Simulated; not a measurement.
# MgS/SrO: band offsets and transmission through a thin layer

Is the second crystal in MgS/SrO a barrier for electrons, for holes, or both? The lead is MgS rock salt(001) and the layer set into it SrO rock salt(001), on a common net of side 3.688 Å (-0.3 % and +0.3 % against typed lattice constants near PBE's). Layer spacings come from each crystal relaxed along the normal on that net, and the joins take the mean spacing. The first steps treat the bulk crystals alone. r2SCAN has lattice constants of its own, so the true strain differs.

Program: an electronic-structure code. Level of theory: r2SCAN DFT, plane waves, PAW files, in the first sound run; inputs show where later runs differ. Results are calculated unless marked as measured.

This is a report of a sequence of runs, with most program output left out.

## (1) Set-up

The structure is tetragonal, space group I4/mmm (No. 139). Conventional cell: a = 3.688 Å, b = 3.688 Å, c = 5.189 Å, α = 90.00°, β = 90.00°, γ = 90.00°. Nearest to O lie 6 Sr at 2.59 to 2.61 Å. Nearest to Sr lie 6 O at 2.59 to 2.61 Å. Farther neighbours and most contacts between anions are not listed.

## (2) Relaxing along the normal, strain 0.003, crystal SrO rock salt(001)

The crystal is held to the common net and relaxed along the normal.

File input.yaml:

```yaml
crystal:
  lattice:
    - [3.688, 0.0, 0.0]
    - [0.0, 3.688, 0.0]
    - [0.0, 0.0, 5.1890662674]
  atoms:
    - { symbol: O, position: [0.0, 0.0, 0.0] }
    - { symbol: Sr, position: [0.5, 0.5, 0.0] }
    - { symbol: O, position: [0.5, 0.5, 0.5] }
    - { symbol: Sr, position: [0.0, 0.0, 0.5] }
kpoints:
  mp_grid: { grid: [6, 6, 6] }
scf:
  occupations: { method: fixed }
  max_iter: 120
hamiltonian:
  xc: r2scan
output: {}
relax:
  f_tol: 0.01
  max_steps: 40
  cell: { fix: [a, b, angles] }
```

On the command line:

```
$ dft run input.yaml --threads 4 --pin off --max-ram 10240MiB --backend cpu --events-out ev --progress --plain --runs-dir out
```

The job ended after 7.3 s (4 threads of Arm Neoverse V2, shared host; peak memory 0.5 GiB; 27 s of CPU time).

Relaxation path:

```csv
step,energy less that of the first step (eV),largest force component (eV/Å),pressure (GPa),volume (Å³)
1,0.0000,0.0000,-2.39,70.58
2,-0.0041,0.0000,-0.85,69.40
3,-0.0052,0.0000,-1.42,69.81
4,-0.0053,0.0000,-1.38,69.79
5*,-0.0050,0.0000,-1.38,69.79
```

Relaxation steps marked * repeat the geometry before them on a plane-wave basis chosen anew for their cell, so energy and pressure can jump there.

The run keeps the 32 symmetry operations that it works with, so distortions that break them were not tested.

| conventional cell, symmetrised | before | after | change |
| --- | --- | --- | --- |
| a (Å) | 3.688 | 3.688 | +0.0 % |
| b (Å) | 3.688 | 3.688 | +0.0 % |
| c (Å) | 5.189 | 5.131 | -1.1 % |
| volume (Å³/atom) | 17.64 | 17.45 | -1.1 % |

The relaxed structure:

```xyz
4
Lattice="3.6880 0.0000 0.0000 0.0000 3.6880 0.0000 0.0000 0.0000 5.1308" Properties=species:S:1:pos:R:3 pbc="T T T"
O     0.0000    0.0000    0.0000
Sr    1.8440    1.8440    0.0000
O     1.8440    1.8440    2.5654
Sr    0.0000    0.0000    2.5654
```

This step gave:

```
free energy  : -8254.1007 eV
Fermi energy : 7.362 eV
pressure     : -1.379 GPa
```

The cell shrank by 1.1 % in volume.

## (3) Band edges, strain 0.003, crystal SrO rock salt(001)

The band edges of this cell are searched, off the mesh as well.

File input.yaml:

```yaml
crystal:
  lattice:
    - [3.688, 0.0, 0.0]
    - [0.0, 3.688, 0.0]
    - [0.0, 0.0, 5.1308158294]
  atoms:
    - { symbol: O, position: [0.0, 0.0, 0.0] }
    - { symbol: Sr, position: [0.5, 0.5, 0.0] }
    - { symbol: O, position: [0.5, 0.5, 0.5] }
    - { symbol: Sr, position: [0.0, 0.0, 0.5] }
kpoints:
  mp_grid: { grid: [8, 8, 6] }
  band_path: { path: [VBM, CBM], npoints: 24 }
scf:
  occupations: { method: fixed }
  max_iter: 120
hamiltonian:
  xc: r2scan
output:
  eigenvalues: true
checkpoint:
  write: SrO.run
  compress: false
  write_wavefunctions: false
```

The job ended after 5.4 s (4 threads; peak memory 0.47 GiB; 20 s of CPU time).

This step gave:

```yaml
free_energy: -8254.1008 eV
gap_on_the_k_mesh: 3.727 eV
gap_on_path: 3.727 eV, by band count; negative where bands overlap
edge_places_on_path: 0, 0 1/A along the path
```

Levels at VBM (eV): -0.41, -0.15, -0.15, -0.05, -0.05, 0.00, 3.73, 4.43, 6.70, 6.70.

The searched edges give 3.73 eV, as on the mesh.

## (4) Relaxing along the normal, strain -0.0027, crystal MgS rock salt(001)

System of this step: MgS. Symmetry: I4/mmm, No. 139, tetragonal system. Conventional cell: a = 3.688 Å, b = 3.688 Å, c = 5.240 Å, α = 90.00°, β = 90.00°, γ = 90.00°. Nearest to S lie 6 Mg at 2.61 to 2.62 Å. Nearest to Mg lie 6 S at 2.61 to 2.62 Å. Farther neighbours and most contacts between anions are not listed.

File input.yaml:

```yaml
crystal:
  lattice:
    - [3.688, 0.0, 0.0]
    - [0.0, 3.688, 0.0]
    - [0.0, 0.0, 5.2400662674]
  atoms:
    - { symbol: S, position: [0.0, 0.0, 0.0] }
    - { symbol: Mg, position: [0.5, 0.5, 0.0] }
    - { symbol: S, position: [0.5, 0.5, 0.5] }
    - { symbol: Mg, position: [0.0, 0.0, 0.5] }
kpoints:
  mp_grid: { grid: [6, 6, 4] }
scf:
  occupations: { method: fixed }
  max_iter: 120
hamiltonian:
  xc: r2scan
output: {}
relax:
  f_tol: 0.01
  max_steps: 40
  cell: { fix: [a, b, angles] }
```

Elapsed: 4.4 s, on 4 threads; peak memory 0.48 GiB.

The steps of the relaxation:

```csv
step,energy less that of the first step (eV),largest force component (eV/Å),pressure (GPa),volume (Å³)
1,0.0000,0.0000,-0.92,71.27
2,-0.0021,0.0000,-0.52,70.91
3,-0.0025,0.0000,-0.24,70.65
4*,-0.0024,0.0000,-0.24,70.65
```

Relaxation steps marked * repeat the geometry before them on a plane-wave basis chosen anew for their cell, so energy and pressure can jump there.

Forces are held to the 32 operations that the run works with; a distortion that breaks them can't arise in this run.

```csv
"conventional cell, symmetrised",before,after,change
a (Å),3.688,3.688,+0.0 %
b (Å),3.688,3.688,+0.0 %
c (Å),5.240,5.194,-0.9 %
volume (Å³/atom),17.82,17.66,-0.9 %
```

Final coordinates:

```xyz
4
Lattice="3.6880 0.0000 0.0000 0.0000 3.6880 0.0000 0.0000 0.0000 5.1944" Properties=species:S:1:pos:R:3 pbc="T T T"
S     0.0000    0.0000    0.0000
Mg    1.8440    1.8440    0.0000
S     1.8440    1.8440    2.5972
Mg    0.0000    0.0000    2.5972
```

Numbers from this step:

* free energy: -5671.1506 eV
* Fermi energy: 6.131 eV
* pressure: -0.2396 GPa

## (5) Band edges, strain -0.0027, crystal MgS rock salt(001)

The band edges of the next crystal.

File input.yaml:

```yaml
crystal:
  lattice:
    - [3.688, 0.0, 0.0]
    - [0.0, 3.688, 0.0]
    - [0.0, 0.0, 5.1943969905]
  atoms:
    - { symbol: S, position: [0.0, 0.0, 0.0] }
    - { symbol: Mg, position: [0.5, 0.5, 0.0] }
    - { symbol: S, position: [0.5, 0.5, 0.5] }
    - { symbol: Mg, position: [0.0, 0.0, 0.5] }
kpoints:
  mp_grid: { grid: [8, 8, 6] }
  band_path: { path: [VBM, CBM], npoints: 24 }
scf:
  occupations: { method: fixed }
  max_iter: 120
hamiltonian:
  xc: r2scan
output:
  eigenvalues: true
checkpoint:
  write: MgS.run
  compress: false
  write_wavefunctions: false
```

It took 4.8 s on 4 threads; peak memory 0.47 GiB; 18 s of CPU time.

Numbers from this step:

```yaml
free_energy: -5671.1519 eV
fermi_energy: 6.130 eV
gap_on_the_k_mesh: 3.435 eV
gap_on_path: 3.435 eV, by band count; negative where bands overlap
```

Levels at VBM (eV): -4.25, -1.74, -1.74, -0.02, 0.00, 0.00, 3.44, 4.61, 4.90.

The searched edges give 3.44 eV, as on the mesh.

## (6) Transmission through the layer, stack MgS 7 / SrO 1, barrier thickness 2.58 Å

This step: r2SCAN DFT, plane waves, PAW files; ballistic transmission by layer matching, the first crystal as both leads.

System of this step: MgS (7) / SrO (1). The cell holds 16 atoms: 7 S, 7 Mg, 1 O and 1 Sr. Its edges and angles: a = 3.688 Å, b = 3.688 Å, c = 20.746 Å, α = 90.0°, β = 90.0°, γ = 90.0°. Regions: 0: MgS, 14 atoms (7 S and 7 Mg); 1: SrO, 2 atoms (1 O and 1 Sr). The structure's axis is c.

The layer is set into the first crystal, whose middle serves as both leads. T(E) is solved over a window about the lead's gap, at the wavevectors (0, 0).

File input.yaml:

```yaml
crystal:
  lattice:
    - [3.688, 0.0, 0.0]
    - [0.0, 3.688, 0.0]
    - [0.0, 0.0, 20.7457973814]
  atoms:
    - { symbol: S, position: [0.0, 0.0, 0.0] }
    - { symbol: Mg, position: [0.5, 0.5, 0.0] }
    - { symbol: S, position: [0.5, 0.5, 0.1251915483] }
    - { symbol: Mg, position: [0.0, 0.0, 0.1251915483] }
    - { symbol: S, position: [0.0, 0.0, 0.2503830966] }
    - { symbol: Mg, position: [0.5, 0.5, 0.2503830966] }
    - { symbol: S, position: [0.5, 0.5, 0.375574645] }
    - { symbol: Mg, position: [0.0, 0.0, 0.375574645] }
    - { symbol: S, position: [0.0, 0.0, 0.5007661933] }
    - { symbol: Mg, position: [0.5, 0.5, 0.5007661933] }
    - { symbol: S, position: [0.5, 0.5, 0.6259577416] }
    - { symbol: Mg, position: [0.0, 0.0, 0.6259577416] }
    - { symbol: S, position: [0.0, 0.0, 0.7511492899] }
    - { symbol: Mg, position: [0.5, 0.5, 0.7511492899] }
    - { symbol: O, position: [0.5, 0.5, 0.875574645] }
    - { symbol: Sr, position: [0.0, 0.0, 0.875574645] }
kpoints:
  mp_grid: { grid: [8, 8, 1] }
scf:
  occupations: { method: fixed }
  max_iter: 120
hamiltonian:
  xc: r2scan
output:
  eigenvalues: true
  transmission:
    leads: [[6, 8]]
    kpoints: [[0.0, 0.0]]
    e_range: [-1.5, 5.4]
    de: 0.09
  write_potential: true
  write_density: true
  volumetric_format: npy
```

Run time: 16 s. Hardware: 4 threads; peak memory 1.4 GiB; 62 s of CPU time.

A gap read on the k-mesh alone can miss the band edges.

Numbers from this step:

| Property | Result |
| --- | --- |
| free energy | -23975.0416 eV |
| Fermi energy | 6.481 eV |
| gap on the k-mesh | 3.113 eV |
| potential step in the lower lead | 2.6 meV |
| slowest decay in the lead, at its filling level | 0.2709 Å⁻¹ |

One spin. The transmission, mean over the listed wavevectors by energy, zero at the highest filled level on the SCF mesh:

```csv
energy (eV),"transmission, mean over the listed wavevectors"
-1.50,0.566
-1.32,0.744
-1.14,0.836
-0.96,0.877
-0.78,0.889
-0.60,0.880
-0.42,0.836
-0.24,0.229
-0.06,0
0.03,0
0.12,0
0.39,0
0.57,0
0.75,0
0.93,0
1.11,0
1.29,0
1.47,0
1.65,0
1.83,0
2.01,0
2.19,0
2.37,0
2.55,0
2.73,0
2.91,0
3.09,0
3.27,0.406
3.45,0.968
3.54,1.000
3.72,0.915
3.90,0.781
4.08,0.657
4.26,0.558
4.44,0.907
4.62,1.12
4.80,1.56
4.98,1.81
5.16,1.86
5.34,1.80
```

Lower lead, k parallel (0, 0); values up to 1.5 1/Å, a degenerate pair printed once or twice; energies at which all values exceed this have no row. Table of Im kz of the slowest decaying states by energy, zero at the highest filled level on the SCF mesh:

| energy (eV) | decay 1 (Å⁻¹) | decay 2 (Å⁻¹) | decay 3 (Å⁻¹) | decay 4 (Å⁻¹) |
| --- | --- | --- | --- | --- |
| -1.50 | 0.740 | 1.28 | - | - |
| -1.23 | 0.721 | 1.26 | - | - |
| -0.96 | 0.701 | 1.23 | - | - |
| -0.69 | 0.681 | 1.20 | - | - |
| -0.42 | 0.660 | 1.17 | - | - |
| -0.15 | 0.0769 | 0.124 | 0.637 | 1.14 |
| 0.03 | 0.134 | 0.234 | 0.622 | 1.12 |
| 0.12 | 0.153 | 0.270 | 0.614 | 1.11 |
| 0.39 | 0.195 | 0.348 | 0.589 | 1.08 |
| 0.66 | 0.224 | 0.403 | 0.563 | 1.04 |
| 0.93 | 0.245 | 0.443 | 0.535 | 1.01 |
| 1.20 | 0.259 | 0.474 | 0.505 | 0.971 |
| 1.47 | 0.269 | 0.472 | 0.498 | 0.934 |
| 1.74 | 0.274 | 0.436 | 0.517 | 0.894 |
| 2.10 | 0.275 | 0.382 | 0.536 | 0.839 |
| 2.37 | 0.272 | 0.335 | 0.546 | 0.795 |
| 2.64 | 0.265 | 0.278 | 0.553 | 0.748 |
| 2.91 | 0.205 | 0.254 | 0.557 | 0.698 |
| 3.18 | 0.0747 | 0.239 | 0.559 | 0.644 |
| 3.45 | 0.218 | 0.559 | 0.584 | 1.43 |
| 3.72 | 0.191 | 0.517 | 0.557 | 1.40 |
| 3.99 | 0.153 | 0.440 | 0.553 | 1.38 |
| 4.26 | 0.0910 | 0.345 | 0.547 | 1.35 |
| 4.53 | 0.209 | 0.539 | 1.33 | 1.48 |
| 4.80 | 0.529 | 1.30 | 1.46 | - |
| 5.07 | 0.518 | 1.27 | 1.45 | - |
| 5.34 | 0.504 | 1.24 | 1.43 | - |

Lower lead, k parallel (0, 0). Re kz of states that move upwards against energy, zero at the highest filled level on the SCF mesh:

```csv
energy (eV),channel 1 (Å⁻¹),channel 2 (Å⁻¹),channel 3 (Å⁻¹)
-1.50,-0.747,-0.747,-0.362
-1.32,-0.655,-0.655,-0.328
-1.14,-0.572,-0.572,-0.292
-0.96,-0.492,-0.492,-0.256
-0.78,-0.413,-0.413,-0.216
-0.60,-0.329,-0.329,-0.173
-0.42,-0.232,-0.232,-0.121
-0.24,-0.0798,-0.0798,-0.0239
-0.06,-,-,-
0.03,-,-,-
0.12,-,-,-
0.39,-,-,-
0.57,-,-,-
0.75,-,-,-
0.93,-,-,-
1.11,-,-,-
1.29,-,-,-
1.47,-,-,-
1.65,-,-,-
1.83,-,-,-
2.01,-,-,-
2.19,-,-,-
2.37,-,-,-
2.55,-,-,-
2.73,-,-,-
2.91,-,-,-
3.09,-,-,-
3.27,-1.13,-,-
3.45,-1.03,-,-
3.72,-0.946,-,-
3.90,-0.900,-,-
4.08,-0.860,-,-
4.26,-0.823,-,-
4.44,-0.789,0.0539,-
4.62,-0.756,0.123,-
4.80,-1.03,-0.725,0.168
4.98,-0.922,-0.694,0.206
5.16,-0.843,-0.664,0.242
5.34,-0.779,-0.634,0.275
```

At the listed wavevectors the lead's channels close after -0.24 eV and open again at +3.27 eV (grid energies). At +3.47 eV, 0.2 eV over the upper of these grid energies, the mean transmission is 0.98, and at -0.44 eV it is 0.84. In the worse lead the potential repeats within 2.6 meV, which the program lets pass.

## (7) Transmission through the layer, stack MgS 7 / SrO 2, barrier thickness 5.15 Å

System of this step: MgS (7) / SrO (2). The cell holds 18 atoms: 7 S, 7 Mg, 2 O and 2 Sr. Cell: a = 3.688 Å, b = 3.688 Å, c = 23.457 Å, α = 85.5°, β = 85.5°, γ = 90.0°. Regions: 0: MgS, 14 atoms (7 S and 7 Mg); 1: SrO, 4 atoms (2 O and 2 Sr). The structure's axis is c.

A thicker layer on the same net, with the same lead.

File input.yaml:

```yaml
crystal:
  lattice:
    - [3.688, 0.0, 0.0]
    - [0.0, 3.688, 0.0]
    - [1.844, 1.844, 23.3112052962]
  atoms:
    - { symbol: S, position: [0.0, 0.0, 0.0] }
    - { symbol: Mg, position: [0.5, 0.5, 0.0] }
    - { symbol: S, position: [0.444292917, 0.444292917, 0.1114141659] }
    - { symbol: Mg, position: [-0.055707083, -0.055707083, 0.1114141659] }
    - { symbol: S, position: [-0.1114141659, -0.1114141659, 0.2228283319] }
    - { symbol: Mg, position: [0.3885858341, 0.3885858341, 0.2228283319] }
    - { symbol: S, position: [0.3328787511, 0.3328787511, 0.3342424978] }
    - { symbol: Mg, position: [-0.1671212489, -0.1671212489, 0.3342424978] }
    - { symbol: S, position: [-0.2228283319, -0.2228283319, 0.4456566638] }
    - { symbol: Mg, position: [0.2771716681, 0.2771716681, 0.4456566638] }
    - { symbol: S, position: [0.2214645851, 0.2214645851, 0.5570708297] }
    - { symbol: Mg, position: [-0.2785354149, -0.2785354149, 0.5570708297] }
    - { symbol: S, position: [-0.3342424978, -0.3342424978, 0.6684849957] }
    - { symbol: Mg, position: [0.1657575022, 0.1657575022, 0.6684849957] }
    - { symbol: O, position: [0.1103913559, 0.1103913559, 0.7792172882] }
    - { symbol: Sr, position: [-0.3896086441, -0.3896086441, 0.7792172882] }
    - { symbol: O, position: [-0.4446338537, -0.4446338537, 0.8892677074] }
    - { symbol: Sr, position: [0.0553661463, 0.0553661463, 0.8892677074] }
kpoints:
  mp_grid: { grid: [8, 8, 1] }
scf:
  occupations: { method: fixed }
  max_iter: 120
hamiltonian:
  xc: r2scan
output:
  eigenvalues: true
  transmission:
    leads: [[6, 8]]
    kpoints: [[0.0, 0.0]]
    e_range: [-1.5, 5.4]
    de: 0.09
  write_potential: true
  write_density: true
  volumetric_format: npy
  elf: true
```

Elapsed: 25 s, on 4 threads; peak memory 1.8 GiB; 95 s of CPU time.

Numbers from this step:

```yaml
free_energy: -28102.1357 eV
fermi_energy: 6.510 eV
gap_on_the_k_mesh: 3.388 eV
potential_step_in_the_lower_lead: 2.4 meV
```

One spin. Transmission, mean over the listed wavevectors against energy, zero at the highest filled level on the SCF mesh:

| energy (eV) | transmission, mean over the listed wavevectors |
| --- | --- |
| -1.50 | 0.364 |
| -1.32 | 0.340 |
| -1.14 | 0.388 |
| -1.05 | 0.938 |
| -0.96 | 0.838 |
| -0.78 | 0.794 |
| -0.60 | 0.787 |
| -0.42 | 0.761 |
| -0.24 | 0.598 |
| -0.06 | 0 |
| 0.03 | 0 |
| 0.12 | 0 |
| 0.39 | 0 |
| 0.57 | 0 |
| 0.75 | 0 |
| 0.93 | 0 |
| 1.11 | 0 |
| 1.29 | 0 |
| 1.47 | 0 |
| 1.65 | 0 |
| 1.83 | 0 |
| 2.01 | 0 |
| 2.19 | 0 |
| 2.37 | 0 |
| 2.55 | 0 |
| 2.73 | 0 |
| 2.91 | 0 |
| 3.09 | 0 |
| 3.27 | 0 |
| 3.45 | 0.0168 |
| 3.72 | 0.0505 |
| 3.90 | 0.0523 |
| 4.08 | 8.7e-4 |
| 4.26 | 0.354 |
| 4.44 | 0.675 |
| 4.62 | 0.422 |
| 4.80 | 1.29 |
| 4.98 | 1.22 |
| 5.16 | 1.18 |
| 5.34 | 1.17 |

Electrostatic potential energy in the ca plane at fractional y = 0.000, with atoms of S within 0.2 Å of it. With pseudopotentials it is smooth inside the atoms' cores, unlike the true potential.

Ten even steps from '0' (-29 eV) to '9' (11 eV), each cell a mean:
```
10588400048860004898645789987889999989999988
14798620268961004898523689986689998888999999
78999876689986347998755789986689998888999999
99999998899999889999877899998889999888999999
99999999999999999999999999999899999989999999
99999999999999999999999999998889999888999988
99999999999999999999999999988889999767999876
57999888899999999999999999998889999756899753
02798743589998789999988999998889999767899852
20488500168973137998777899999899999888999876
```
Columns run along c (16.0 Å, from fractional 0.00 to 0.68 of the cell; values clipped at the 3rd and 97th percentile), rows up along a (3.7 Å).

ELF in the ca plane at fractional y = 0.000, with atoms of S within 0.2 Å of it. It is the smooth field of the valence electrons, not physical close to the nuclei.

Ten even steps from '0' (0.03) to '9' (0.87), each cell a mean:
```
27993143412998579950011003799996203577410222
89983034302898789950032004899998400011101467
98751000001699999840010004899998400000002578
55310000000268998510110102689997300111002578
11000011100024664101466420268874114666311467
32000011110001110003688741023331037999731123
86410011100012221003688751000000168999862000
99851000000257774102578741000000169999973002
58983012001589998411345520134321158999972002
06993144302899999830000101479873027999841000
```
Columns run along c (16.0 Å, from fractional 0.00 to 0.68 of the cell), rows up along a (3.7 Å).

Valence density in the ca plane at fractional y = 0.000, with atoms of S within 0.2 Å of it. It is the smooth field of the valence electrons, not physical close to the nuclei.

Ten steps, logarithmic in the rise over the least value, from '0' (0.0 e/Å³) to '9' (3.7 e/Å³), each cell a mean:
```
45422345654322333322223321124665324789864577
57522356665321222211233331112343212467643467
35422346665321122111234432101221100233311245
23322245554321222111234432101111000011100123
33322234443222333321233332101221000011000012
34432122332223455432223321112332100122100122
34432111221124566542223321124554312455421244
34432111221124566543236631246886434788753456
33322123332124566542236741247998535899864577
23222234443223455432123421246897536898975676
```
Columns run along c (16.0 Å, from fractional 0.32 to 1.00 of the cell), rows up along a (3.7 Å). Atoms in or near the plane, at fractional coordinates: S at (0.00, 0.00).

At the listed wavevectors the lead's channels close after -0.15 eV and open again at +3.36 eV (grid energies). At +3.56 eV, 0.2 eV over the upper of these grid energies, the mean transmission is 0.031, and at -0.35 eV it is 0.73. In the worse lead the potential repeats within 2.4 meV, which the program lets pass.

[end of part 1 of 3]

[Logs are printed without paths, hosts, clocks, repeated set-up lines and the standing remarks that a program may print on its own settings, such as how far it seeks lower states.]

[Hosts, paths, dates, database ids (printed as entryN), source tags and the programs' standing remarks are cut or masked in the printed files.]
